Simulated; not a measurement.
# K on Al(111): change of the work function, part 2 of 5

Wanted: Δφ(θ) for K/Al(111), starting from the fcc site.

Plane-wave DFT, RPBE, built-in PAW.

So far, work function, upper face (eV): step 2 (the clean slab) 3.97.

## (3) Adsorbate added, k-mesh 3×3×1, coverage 0.0625 ML

System of this step: KAl64 (K/Al(111)). The cell holds 65 atoms: 64 Al and 1 K. Its edges and angles: a = 11.455 Å, b = 11.455 Å, c = 27.991 Å, α = 90.0°, β = 90.0°, γ = 60.0°. Vacuum lies along c.

The clean slab as it ended is repeated in the plane and the adsorbate is set on one face; the cell's size fixes the coverage, and the k-mesh shrinks with it to keep the sampling density about even. Adsorbate and upper layers relax, since the dipole depends on the height.

The input, input.yaml:

```yaml
crystal:
  lattice:
    - [11.4551298553, 0.0, 0.0]
    - [5.7275649276, 9.9204334583, 0.0]
    - [0.0, 0.0, 27.9906649079]
  atoms:
    - { symbol: Al, position: [0.0, 0.0, 0.3215357702] }
    - { symbol: Al, position: [0.0833333333, 0.0833333333, 0.4050732138] }
    - { symbol: Al, position: [0.1666666667, 0.1666666667, 0.4878329667] }
    - { symbol: Al, position: [0.0, 0.0, 0.5722434877] }
    - { symbol: Al, position: [0.0, 0.25, 0.3215357702] }
    - { symbol: Al, position: [0.0833333333, 0.3333333333, 0.4050732138] }
    - { symbol: Al, position: [0.1666666667, 0.4166666667, 0.4878329667] }
    - { symbol: Al, position: [0.0, 0.25, 0.5722434877] }
    - { symbol: Al, position: [0.0, 0.5, 0.3215357702] }
    - { symbol: Al, position: [0.0833333333, 0.5833333333, 0.4050732138] }
    - { symbol: Al, position: [0.1666666667, 0.6666666667, 0.4878329667] }
    - { symbol: Al, position: [0.0, 0.5, 0.5722434877] }
    - { symbol: Al, position: [0.0, 0.75, 0.3215357702] }
    - { symbol: Al, position: [0.0833333333, 0.8333333333, 0.4050732138] }
    - { symbol: Al, position: [0.1666666667, 0.9166666667, 0.4878329667] }
    - { symbol: Al, position: [0.0, 0.75, 0.5722434877] }
    - { symbol: Al, position: [0.25, 0.0, 0.3215357702] }
    - { symbol: Al, position: [0.3333333333, 0.0833333333, 0.4050732138] }
    - { symbol: Al, position: [0.4166666667, 0.1666666667, 0.4878329667] }
    - { symbol: Al, position: [0.25, 0.0, 0.5722434877] }
    - { symbol: Al, position: [0.25, 0.25, 0.3215357702] }
    - { symbol: Al, position: [0.3333333333, 0.3333333333, 0.4050732138] }
    - { symbol: Al, position: [0.4166666667, 0.4166666667, 0.4878329667] }
    - { symbol: Al, position: [0.25, 0.25, 0.5722434877] }
    - { symbol: Al, position: [0.25, 0.5, 0.3215357702] }
    - { symbol: Al, position: [0.3333333333, 0.5833333333, 0.4050732138] }
    - { symbol: Al, position: [0.4166666667, 0.6666666667, 0.4878329667] }
    - { symbol: Al, position: [0.25, 0.5, 0.5722434877] }
    - { symbol: Al, position: [0.25, 0.75, 0.3215357702] }
    - { symbol: Al, position: [0.3333333333, 0.8333333333, 0.4050732138] }
    - { symbol: Al, position: [0.4166666667, 0.9166666667, 0.4878329667] }
    - { symbol: Al, position: [0.25, 0.75, 0.5722434877] }
    - { symbol: Al, position: [0.5, 0.0, 0.3215357702] }
    - { symbol: Al, position: [0.5833333333, 0.0833333333, 0.4050732138] }
    - { symbol: Al, position: [0.6666666667, 0.1666666667, 0.4878329667] }
    - { symbol: Al, position: [0.5, 0.0, 0.5722434877] }
    - { symbol: Al, position: [0.5, 0.25, 0.3215357702] }
    - { symbol: Al, position: [0.5833333333, 0.3333333333, 0.4050732138] }
    - { symbol: Al, position: [0.6666666667, 0.4166666667, 0.4878329667] }
    - { symbol: Al, position: [0.5, 0.25, 0.5722434877] }
    - { symbol: Al, position: [0.5, 0.5, 0.3215357702] }
    - { symbol: Al, position: [0.5833333333, 0.5833333333, 0.4050732138] }
    - { symbol: Al, position: [0.6666666667, 0.6666666667, 0.4878329667] }
    - { symbol: Al, position: [0.5, 0.5, 0.5722434877] }
    - { symbol: Al, position: [0.5, 0.75, 0.3215357702] }
    - { symbol: Al, position: [0.5833333333, 0.8333333333, 0.4050732138] }
    - { symbol: Al, position: [0.6666666667, 0.9166666667, 0.4878329667] }
    - { symbol: Al, position: [0.5, 0.75, 0.5722434877] }
    - { symbol: Al, position: [0.75, 0.0, 0.3215357702] }
    - { symbol: Al, position: [0.8333333333, 0.0833333333, 0.4050732138] }
    - { symbol: Al, position: [0.9166666667, 0.1666666667, 0.4878329667] }
    - { symbol: Al, position: [0.75, 0.0, 0.5722434877] }
    - { symbol: Al, position: [0.75, 0.25, 0.3215357702] }
    - { symbol: Al, position: [0.8333333333, 0.3333333333, 0.4050732138] }
    - { symbol: Al, position: [0.9166666667, 0.4166666667, 0.4878329667] }
    - { symbol: Al, position: [0.75, 0.25, 0.5722434877] }
    - { symbol: Al, position: [0.75, 0.5, 0.3215357702] }
    - { symbol: Al, position: [0.8333333333, 0.5833333333, 0.4050732138] }
    - { symbol: Al, position: [0.9166666667, 0.6666666667, 0.4878329667] }
    - { symbol: Al, position: [0.75, 0.5, 0.5722434877] }
    - { symbol: Al, position: [0.75, 0.75, 0.3215357702] }
    - { symbol: Al, position: [0.8333333333, 0.8333333333, 0.4050732138] }
    - { symbol: Al, position: [0.9166666667, 0.9166666667, 0.4878329667] }
    - { symbol: Al, position: [0.75, 0.75, 0.5722434877] }
    - { symbol: K, position: [0.0833333333, 0.0833333333, 0.6784642298] }
kpoints:
  mp_grid: { grid: [3, 3, 1] }
hamiltonian:
  xc: rpbe
scf:
  occupations: { method: fermi_dirac, width: 0.1 }
  convergence: { dr2_threshold: 1.0e-08 }
efield:
  axis: 3
  dipole_correction: true
  ramp_position: 0.97
  ramp_width: 0.06
relax:
  f_tol: 0.02
  max_steps: 60
  constraints:
    - { sites: [0, 1, 4, 5, 8, 9, 12, 13, 16, 17, 20, 21, 24, 25, 28, 29, 32, 33, 36, 37, 40, 41, 44, 45, 48, 49, 52, 53, 56, 57, 60, 61] }
output:
  bader: true
  write_potential: true
  write_density: true
  volumetric_format: npy
```

Run with:

```
$ dft run input.yaml --threads 4 --pin off --max-ram 6144MiB --backend cpu --events-out ev --progress --plain --runs-dir out
```

Numbers of over 12 decimals in the logs are rounded to 6 here.

Log:

```text
[...]
Crystal: 65 atoms, lattice volume = 3180.855 Å³
Basis set: ecut = 420 eV, 62247 PW (Γ), exchange–correlation on 160×160×384 points (8 copies of the dense FFT grid, shifted against one another)
Bands: 166, of which v1, the nominal top of the filled ones, is band 101 counted from 1 (100 counted from 0)
Symmetry: 6 space group operations
[...]
k-points: 3 of 9 (time reversal used)
[...]
SCF iter   1: F=—  HF=-36120.569705 eV  |F-HF|=—  |Δ(HF+E_count)|=         —  Δρ=1.54e-3  dr2=4.00e-1  ethr=1.77e-3  p=0.879 e·Å  D=5.00e-2 V/Å  ΔV_dip=-1.40 eV  dr2_dipole=2.82e-3  V_vac-E_F(+/−)=2.46/3.86 eV  ⟨swp⟩=20.7  Hψ=4203  notcnv=0  defer=13
[...]
SCF iter   9: F=-36120.532254 eV  HF=-36120.532254 eV  |F-HF|=2.54e-9  |Δ(HF+E_count)|=   1.58e-9  Δρ=1.32e-7  dr2=1.36e-9  ethr=4.98e-12  p=0.971 e·Å  D=5.53e-2 V/Å  ΔV_dip=-1.55 eV  dr2_dipole=8.75e-11  V_vac-E_F(+/−)=2.45/4.00 eV  ⟨swp⟩=10.3  Hψ=3162  notcnv=0
SCF 1 converged in 9 iterations: F = -36120.532254 eV  dr2 = 1.36e-9
[...]
relax step   1: F+E_penalty+E_count = -36120.53225373 eV  Δ(F+E_penalty+E_count) = +0.000e0 eV  max|allowed force component| = 2.649e-1 eV/Å  Δτ_max = 0.0000 Å  (9 SCF iters, accepted)
[...]
SCF iter   8: F=-36120.549747 eV  HF=-36120.549747 eV  |F-HF|=4.22e-9  |Δ(HF+E_count)|=   2.47e-8  Δρ=1.59e-7  dr2=1.30e-9  ethr=4.98e-12  p=0.982 e·Å  D=5.58e-2 V/Å  ΔV_dip=-1.56 eV  dr2_dipole=1.55e-10  V_vac-E_F(+/−)=2.44/4.00 eV  ⟨swp⟩=10.0  Hψ=3156  notcnv=0
SCF 2 converged in 8 iterations: F = -36120.549747 eV  dr2 = 1.30e-9
relax step   2: F+E_penalty+E_count = -36120.54974683 eV  Δ(F+E_penalty+E_count) = -1.749e-2 eV  max|allowed force component| = 1.660e-1 eV/Å  Δτ_max = 0.0353 Å  (8 SCF iters, accepted)
SCF iter   1: F=—  HF=-36120.557503 eV  |F-HF|=—  |Δ(HF+E_count)|=         —  Δρ=1.94e-4  dr2=7.35e-3  ethr=5.04e-5  p=0.982 e·Å  D=5.58e-2 V/Å  ΔV_dip=-1.56 eV  dr2_dipole=2.18e-3  V_vac-E_F(+/−)=2.44/4.00 eV  ⟨swp⟩=3.3  Hψ=1277  notcnv=0  defer=18
[...]
SCF iter   7: F=-36120.556579 eV  HF=-36120.556579 eV  |F-HF|=8.90e-9  |Δ(HF+E_count)|=   4.15e-8  Δρ=1.89e-7  dr2=3.78e-9  ethr=4.98e-12  p=1.009 e·Å  D=5.74e-2 V/Å  ΔV_dip=-1.61 eV  dr2_dipole=6.78e-12  V_vac-E_F(+/−)=2.40/4.00 eV  ⟨swp⟩=11.0  Hψ=3294  notcnv=0
SCF 3 converged in 7 iterations: F = -36120.556579 eV  dr2 = 3.78e-9
relax step   3: F+E_penalty+E_count = -36120.55657863 eV  Δ(F+E_penalty+E_count) = -6.832e-3 eV  max|allowed force component| = 3.193e-2 eV/Å  Δτ_max = 0.0651 Å  (7 SCF iters, accepted)
SCF iter   1: F=—  HF=-36120.557150 eV  |F-HF|=—  |Δ(HF+E_count)|=         —  Δρ=7.68e-5  dr2=8.25e-4  ethr=6.40e-6  p=1.009 e·Å  D=5.74e-2 V/Å  ΔV_dip=-1.61 eV  dr2_dipole=2.21e-4  V_vac-E_F(+/−)=2.40/4.00 eV  ⟨swp⟩=2.0  Hψ=1072  notcnv=0  defer=19
[...]
SCF iter   6: F=-36120.556878 eV  HF=-36120.556878 eV  |F-HF|=9.73e-9  |Δ(HF+E_count)|=   6.47e-8  Δρ=2.49e-7  dr2=6.60e-9  ethr=4.98e-12  p=1.020 e·Å  D=5.80e-2 V/Å  ΔV_dip=-1.62 eV  dr2_dipole=7.56e-10  V_vac-E_F(+/−)=2.38/4.00 eV  ⟨swp⟩=10.0  Hψ=3858  notcnv=0
SCF 4 converged in 6 iterations: F = -36120.556878 eV  dr2 = 6.60e-9
relax step   4: F+E_penalty+E_count = -36120.55687830 eV  Δ(F+E_penalty+E_count) = -2.997e-4 eV  max|allowed force component| = 6.985e-3 eV/Å  Δτ_max = 0.0248 Å  (6 SCF iters, accepted)
NSCF: frozen V_eff on 3 k-points
[...]
SCF converged after 6 iterations
Free energy (F): -36120.556878 eV
[...]
Internal energy: -36119.575808 eV  (E = F + TS)
E sigma→0 (E₀):  -36120.066343 eV
Entropy (-TS):   -0.981071 eV (-15.093 meV/atom)
Fermi energy:    0.668445 eV
Dipole field:    D = 0.058030 V/Å  (p = 1.020081 e·Å, saw-weighted, corrected)
Work function:   Φ+ = 2.3793 eV   Φ− = 4.0036 eV
[...]
--- Forces (eV/Å), atoms counted from 1 ---
  atom   1  Al     0.00731144     0.00422126    -0.10207868
  atom   2  Al     0.00000000     0.00000000     0.08170148
  atom   3  Al     0.00240142     0.00138646    -0.00396810
  atom   4  Al    -0.00394992    -0.00228049     0.00375638
  atom   5  Al     0.00000000    -0.00844253    -0.10207868
  atom   6  Al    -0.00511067    -0.01504847     0.07998325
  atom   7  Al     0.00066413    -0.00041691    -0.00033288
  atom   8  Al    -0.00000000     0.00456098     0.00375638
  atom   9  Al     0.00162297    -0.00714698    -0.07440100
  atom  10  Al     0.00808693    -0.00466899     0.08645281
  atom  11  Al     0.00069312    -0.00036669    -0.00033288
  atom  12  Al     0.00130850     0.00128240     0.00212579
  atom  13  Al     0.00700095     0.00216796    -0.07440100
  atom  14  Al     0.01047702     0.01195021     0.07998325
  atom  15  Al     0.00000000    -0.00277292    -0.00396810
  atom  16  Al    -0.00045634    -0.00177440     0.00212579
  atom  17  Al    -0.00731144     0.00422126    -0.10207868
  atom  18  Al    -0.01558769     0.00309827     0.07998325
  atom  19  Al    -0.00002899     0.00078361    -0.00033288
  atom  20  Al     0.00394992    -0.00228049     0.00375638
  atom  21  Al    -0.00909295    -0.00524981    -0.08594500
  atom  22  Al    -0.00529350    -0.00305620     0.08173081
  atom  23  Al    -0.00000000     0.00000000     0.00268542
  atom  24  Al    -0.00166612    -0.00096194     0.00447688
  atom  25  Al    -0.00022342     0.00012899    -0.07342697
  atom  26  Al    -0.00000000     0.00611241     0.08173081
  atom  27  Al    -0.00069312    -0.00036669    -0.00033288
  atom  28  Al     0.00064185    -0.00037057    -0.00140221
  atom  29  Al    -0.00000000     0.01049963    -0.08594500
  atom  30  Al    -0.01047702     0.01195021     0.07998325
  atom  31  Al     0.00185127    -0.00106883    -0.00286773
  atom  32  Al    -0.00000000     0.00192387     0.00447688
  atom  33  Al    -0.00537799     0.00497902    -0.07440100
  atom  34  Al    -0.00000000     0.00933798     0.08645281
  atom  35  Al     0.00002899     0.00078361    -0.00033288
  atom  36  Al     0.00176484     0.00049200     0.00212579
  atom  37  Al     0.00000000    -0.00025799    -0.07342697
  atom  38  Al     0.00529350    -0.00305620     0.08173081
  atom  39  Al    -0.00066413    -0.00041691    -0.00033288
  atom  40  Al    -0.00000000     0.00074115    -0.00140221
[...]
atom  54  Al     0.00511067    -0.01504847     0.07998325
  atom  55  Al    -0.00000000     0.00213766    -0.00286773
  atom  56  Al     0.00166612    -0.00096194     0.00447688
  atom  57  Al    -0.00162297    -0.00714698    -0.07440100
  atom  58  Al     0.00000000    -0.00722137     0.07521157
  atom  59  Al    -0.00024740     0.00014284    -0.00157946
  atom  60  Al    -0.00130850     0.00128240     0.00212579
  atom  61  Al     0.00000000     0.00000000    -0.06258554
  atom  62  Al     0.00625389     0.00361068     0.07521157
  atom  63  Al    -0.00185127    -0.00106883    -0.00286773
  atom  64  Al    -0.00000000     0.00000000    -0.00013507
  atom  65  K      0.00000000     0.00000000    -0.00698494
  max |Σ_I F_I| component: 1.32e-5 eV/Å
--- Band table (eV) ---
  k-point 0: bands = [... 97 lower, 0.7501, 0.7501, 0.7559, 1.0102, 1.0102, 1.0152, 1.0159, 1.0174, ... 61 higher]
  k-point 1: bands = [... 97 lower, 0.4742, 0.4762, 0.5288, 0.6616, 0.8023, 0.8069, 0.9511, 0.9524, ... 61 higher]
  k-point 2: bands = [... 97 lower, 0.5372, 0.5422, 0.6112, 0.6169, 0.6267, 0.6369, 0.6389, 0.6417, ... 61 higher]
--- Relaxed structure (4 steps of the walk, 4 accepted, 0 SCFs on fresh bases) ---
  F+E_penalty+E_count = -36120.55687830 eV   max|allowed force component| = 6.985e-3 eV/Å
  atoms:
    - { symbol: Al, position: [-6.4051328342826954e-18, -6.405132834282696e-18, 0.3215357702] }
    - { symbol: Al, position: [0.083333, 0.083333, 0.405073] }
    - { symbol: Al, position: [0.166764, 0.166764, 0.488239] }
    - { symbol: Al, position: [-0.000767051, -0.000767051, 0.571811] }
    - { symbol: Al, position: [0.0, 0.25, 0.3215357702] }
    - { symbol: Al, position: [0.083333, 0.333333, 0.405073] }
    - { symbol: Al, position: [0.166700, 0.416389, 0.488217] }
    - { symbol: Al, position: [-0.000767051, 0.251534, 0.571811] }
    - { symbol: Al, position: [5.551115123125783e-17, 0.5, 0.3215357702] }
    - { symbol: Al, position: [0.083333, 0.583333, 0.405073] }
    - { symbol: Al, position: [0.166700, 0.666911, 0.488217] }
    - { symbol: Al, position: [-8.658522290438952e-5, 0.500325, 0.572762] }
    - { symbol: Al, position: [-5.551115123125783e-17, 0.750000, 0.3215357702] }
    - { symbol: Al, position: [0.083333, 0.833333, 0.405073] }
    - { symbol: Al, position: [0.166764, 0.916472, 0.488239] }
    - { symbol: Al, position: [-8.658522290444504e-5, 0.749761, 0.572762] }
    - { symbol: Al, position: [0.25, -6.405132834282696e-18, 0.3215357702] }
    - { symbol: Al, position: [0.333333, 0.083333, 0.405073] }
    - { symbol: Al, position: [0.416389, 0.166700, 0.488217] }
    - { symbol: Al, position: [0.251534, -0.000767051, 0.571811] }
    - { symbol: Al, position: [0.25, 0.25, 0.3215357702] }
    - { symbol: Al, position: [0.333333, 0.333333, 0.405073] }
    - { symbol: Al, position: [0.416667, 0.416667, 0.488015] }
    - { symbol: Al, position: [0.249804, 0.249804, 0.573545] }
    - { symbol: Al, position: [0.250000, 0.500000, 0.3215357702] }
    - { symbol: Al, position: [0.333333, 0.583333, 0.405073] }
    - { symbol: Al, position: [0.416389, 0.666911, 0.488217] }
    - { symbol: Al, position: [0.249938, 0.500031, 0.572623] }
    - { symbol: Al, position: [0.25, 0.75, 0.3215357702] }
    - { symbol: Al, position: [0.333333, 0.833333, 0.405073] }
    - { symbol: Al, position: [0.416938, 0.916531, 0.488049] }
    - { symbol: Al, position: [0.249804, 0.750391, 0.573545] }
    - { symbol: Al, position: [0.5, 3.0602301319956505e-17, 0.3215357702] }
    - { symbol: Al, position: [0.583333, 0.083333, 0.405073] }
    - { symbol: Al, position: [0.666911, 0.166700, 0.488217] }
    - { symbol: Al, position: [0.500325, -8.658522290443666e-5, 0.572762] }
    - { symbol: Al, position: [0.5, 0.250000, 0.3215357702] }
    - { symbol: Al, position: [0.583333, 0.333333, 0.405073] }
    - { symbol: Al, position: [0.666911, 0.416389, 0.488217] }
    - { symbol: Al, position: [0.500031, 0.249938, 0.572623] }
[...]
- { symbol: Al, position: [0.750000, 0.25, 0.3215357702] }
    - { symbol: Al, position: [0.833333, 0.333333, 0.405073] }
    - { symbol: Al, position: [0.916531, 0.416938, 0.488049] }
    - { symbol: Al, position: [0.750391, 0.249804, 0.573545] }
    - { symbol: Al, position: [0.750000, 0.5, 0.3215357702] }
    - { symbol: Al, position: [0.833333, 0.583333, 0.405073] }
    - { symbol: Al, position: [0.916772, 0.666614, 0.488066] }
    - { symbol: Al, position: [0.749761, 0.500325, 0.572762] }
    - { symbol: Al, position: [0.750000, 0.750000, 0.3215357702] }
    - { symbol: Al, position: [0.833333, 0.833333, 0.405073] }
    - { symbol: Al, position: [0.916531, 0.916531, 0.488049] }
    - { symbol: Al, position: [0.750000, 0.750000, 0.572595] }
    - { symbol: K, position: [0.083333, 0.083333, 0.682665] }
--- Bader charges: 65 sites ---
  site symbol  charge [e]  shift [e]
     0     Al      0.0155     0.0000
     1     Al     -0.0130     0.0000
     2     Al     -0.0122     0.0000
     3     Al     -0.1159     0.0000
     4     Al      0.0155     0.0000
     5     Al     -0.0173     0.0000
     6     Al     -0.0228     0.0000
     7     Al     -0.1159     0.0000
     8     Al      0.0212     0.0000
     9     Al     -0.0239     0.0000
    10     Al     -0.0228     0.0000
    11     Al     -0.0055     0.0000
    12     Al      0.0212     0.0000
    13     Al     -0.0173     0.0000
    14     Al     -0.0122     0.0000
    15     Al     -0.0055     0.0000
    16     Al      0.0155     0.0000
    17     Al     -0.0173     0.0000
    18     Al     -0.0228     0.0000
    19     Al     -0.1159     0.0000
    20     Al      0.0201     0.0000
    21     Al     -0.0205     0.0000
    22     Al     -0.0217     0.0000
    23     Al     -0.0238     0.0000
    24     Al      0.0228     0.0000
    25     Al     -0.0205     0.0000
    26     Al     -0.0228     0.0000
    27     Al      0.0035     0.0000
    28     Al      0.0201     0.0000
    29     Al     -0.0173     0.0000
    30     Al     -0.0171     0.0000
    31     Al     -0.0238     0.0000
    32     Al      0.0212     0.0000
    33     Al     -0.0239     0.0000
    34     Al     -0.0228     0.0000
    35     Al     -0.0055     0.0000
    36     Al      0.0228     0.0000
    37     Al     -0.0205     0.0000
    38     Al     -0.0228     0.0000
    39     Al      0.0035     0.0000
[...]
53     Al     -0.0173     0.0000
    54     Al     -0.0171     0.0000
    55     Al     -0.0238     0.0000
    56     Al      0.0212     0.0000
    57     Al     -0.0222     0.0000
    58     Al     -0.0300     0.0000
    59     Al     -0.0055     0.0000
    60     Al      0.0224     0.0000
    61     Al     -0.0222     0.0000
    62     Al     -0.0171     0.0000
    63     Al      0.0024     0.0000
    64      K      0.7672     0.0000
  estimated error of the sums over rays = 3.5e-4 e
```

The job ended after 5.8 min (4 threads of Arm Neoverse V1, shared host; peak memory 5.2 GiB).

Relaxation path:

```tsv
step	energy less that of the first step (eV)	largest force component (eV/Å)
1	0.0000	0.2649
2	-0.0175	0.1660
3	-0.0243	0.0319
4	-0.0246	0.0070
```

The run keeps the 6 symmetry operations that it works with, so distortions that break them were not tested.

The atoms that moved most (Å):

```tsv
atom	dx	dy	dz	length
K65	0.000	0.000	0.118	0.118
Al32	0.000	0.004	0.036	0.037
Al24	-0.003	-0.002	0.036	0.037
Al56	0.003	-0.002	0.036	0.037
Al4	-0.013	-0.008	-0.012	0.019
Al20	0.013	-0.008	-0.012	0.019
Al8	0.000	0.015	-0.012	0.019
Al52	-0.003	-0.001	0.015	0.015
```

This step gave:

```
energy at zero smearing        : -36120.0663 eV
work function, upper face      : 2.379 eV
work function, lower face      : 4.004 eV
dipole along the normal        : 1.020 e·Å
step between the vacuum levels : -1.624 eV
```

Running mean over 2.338 Å of the planar mean; the ramp of the sawtooth is left out. Table of electron's electrostatic potential energy less the Fermi level by z:

```tsv
z (Å)	electron's electrostatic potential energy less the Fermi level (eV)
4	4.00
5	3.99
6	3.90
7	2.90
8	-1.39
9	-4.43
10	-4.61
11	-4.63
12	-4.67
13	-4.67
14	-4.58
15	-4.49
16	-4.43
17	-1.67
18	1.96
19	2.25
20	2.11
21	2.33
22	2.37
23	2.38
24	2.38
```

The relaxation took 4 steps and lowered the energy by 0.025 eV; the largest force on the free atoms ends at 0.0070 eV/Å.

The covered face has 2.38 eV, -1.59 eV against the clean one; the bare back face has moved by +0.03 eV, a measure of how thin the slab is.

(Part 2 of 5 ends here.)

[Logs are printed without paths, hosts, clocks, repeated set-up lines and the standing remarks that a program may print on its own settings, such as how far it seeks lower states.]

[Hosts, paths, dates, database ids (printed as entryN), source tags and the programs' standing remarks are cut or masked in the printed files.]

[Maps of the electrostatic potential energy from the program leave out the sawtooth potential of an applied field or a dipole correction, so their vacuum need not be flat; planar profiles and work functions include it.]
